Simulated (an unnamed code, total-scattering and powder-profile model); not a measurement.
# Mn₄Pb: G(r) from the structure

Space group I4/mmm (no. 139), a = 3.8982 Å, c = 9.8039 Å.

| site | atom | x | y | z |
| --- | --- | --- | --- | --- |
| 2a | Pb | 0 | 0 | 0 |
| 4d | Mn | 1/2 | 0 | 1/4 |
| 4e | Mn | 0 | 0 | 0.3819 |

The structure is made up (other elements in a known structure type) and was relaxed with DFT (PBE) in that symmetry; it need not be stable.

G(r) = 4πr[ρ(r) − ρ₀] is calculated in real space: each pair gives a Gaussian of variance (Ui + Uj)(1 − δ₂/r² + Qbroad²r²) and weight bi bj/⟨b⟩², damped by exp(−(Qdamp r)²/2) and cut at Qmax. Settings: X-ray weights (bi = Z), Uiso Pb 0.0053, Mn 0.0076 Å², Qmax 25 Å⁻¹, Qdamp 0.04 Å⁻¹, Qbroad 0 Å⁻¹, δ₂ 2.5 Å², r up to 15.0 Å.

Predict G(r) up to 15 Å.

| maximum (Å) | G (Å⁻²) | heaviest pairs near it |
| --- | --- | --- |
| 2.34 | 1.1 | Mn–Mn 2.339 Å, 4 per Mn on average |
| 3.05 | 7.7 | Pb–Mn 2.990 to 3.131 Å, 16 per Pb on average |
| 3.88 | 3.5 | Pb–Pb 3.898 Å, 4 per Pb on average; Mn–Mn 3.779 to 3.898 Å, 6 per Mn on average |

Weights bi bj/⟨b⟩² an atom pair: Pb–Pb 5.07, Pb–Mn 1.55, Mn–Mn 0.47.

Further pairs under 3.3 Å, not among the heaviest above: Mn–Mn 2.316 Å, 0.5 per Mn; Mn–Mn 2.756 Å, 2 per Mn.

Maxima of clear prominence from the shortest distance on, r in Å (G in Å⁻²): 2.34 (1.1), 3.05 (7.7), 3.88 (3.5), 4.54 (-1.0), 5.00 (3.2), 5.58 (7.6), 6.28 (4.3), 7.49 (1.2), 7.86 (7.5), 8.64 (3.2), 9.52 (1.6), 10.04 (4.8), 10.60 (3.2), 11.08 (3.7), 12.36 (6.5), 13.12 (3.8), 13.86 (0.8), 14.64 (6.9).

```text
 1.00  -0.84   1.20  -1.01   1.40  -1.19   1.60  -1.36
 1.80  -1.51   2.00  -1.65   2.20  -0.77   2.40   0.51
 2.60  -1.79   2.80  -0.39   3.00   6.86   3.20   2.89
 3.40  -2.73   3.60  -2.25   3.80   2.18   4.00   1.10
 4.20  -2.47   4.40  -2.32   4.60  -1.33   4.80  -2.30
 5.00   3.22   5.20  -2.43   5.40   1.76   5.60   7.47
 5.80  -1.66   6.00  -2.33   6.20   2.71   6.40   1.21
 6.60  -1.79   6.80  -3.19   7.00  -4.13   7.20  -1.61
 7.40   0.39   7.60   0.19   7.80   6.11   8.00   1.26
 8.20  -1.08   8.40   2.24   8.60   3.14   8.80  -0.70
 9.00  -4.43   9.20  -4.45   9.40  -0.50   9.60   0.70
 9.80  -1.40  10.00   4.48  10.20   0.52  10.40  -2.93
10.60   3.15  10.80  -0.48  11.00   2.58  11.20   1.68
11.40  -1.56  11.60  -2.51  11.80  -4.77  12.00  -3.23
12.20   2.50  12.40   6.21  12.60   1.52  12.80  -0.54
13.00   1.53  13.20   2.40  13.40  -4.58  13.60  -3.81
13.80   0.55  14.00   0.43  14.20  -2.44  14.40  -1.71
14.60   6.45  14.80   2.16  15.00  -1.65
```
(pairs of r in Å and G in Å⁻²)

Partial contributions at the maxima (each with its share of the baseline):

| r (Å) | Pb-Pb | Pb-Mn | Mn-Mn |
| --- | --- | --- | --- |
| 2.35 | -0.4 | -1.0 | 2.5 |
| 3.05 | -0.5 | 8.9 | -0.8 |
| 3.90 | 3.6 | -1.2 | 1.0 |
| 4.55 | -0.8 | -1.9 | 1.7 |
| 5.00 | -0.8 | 5.1 | -1.1 |
| 5.60 | 6.5 | -1.6 | 2.6 |
| 6.30 | -1.1 | 5.5 | -0.2 |
| 7.50 | -1.1 | 2.5 | -0.2 |
| 7.85 | 7.9 | -2.9 | 2.5 |
| 8.65 | 1.4 | 1.4 | 0.4 |
| 9.50 | 0.2 | 0.9 | 0.4 |
| 10.05 | -1.6 | 6.3 | 0.1 |

Cost of the run (unnamed code, cell relaxation, PBE, spin-polarised, Mn4Pb, 5 atoms, k-mesh 9×9×9, cutoff 420 eV): 60 s of wall time on 4 threads of Intel Xeon 6975P-C (Granite Rapids), shared host.

[Logs are printed without paths, hosts, clocks, repeated set-up lines and the standing remarks that a program may print on its own settings, such as how far it seeks lower states.]

[A formula made up here can match a known compound.]
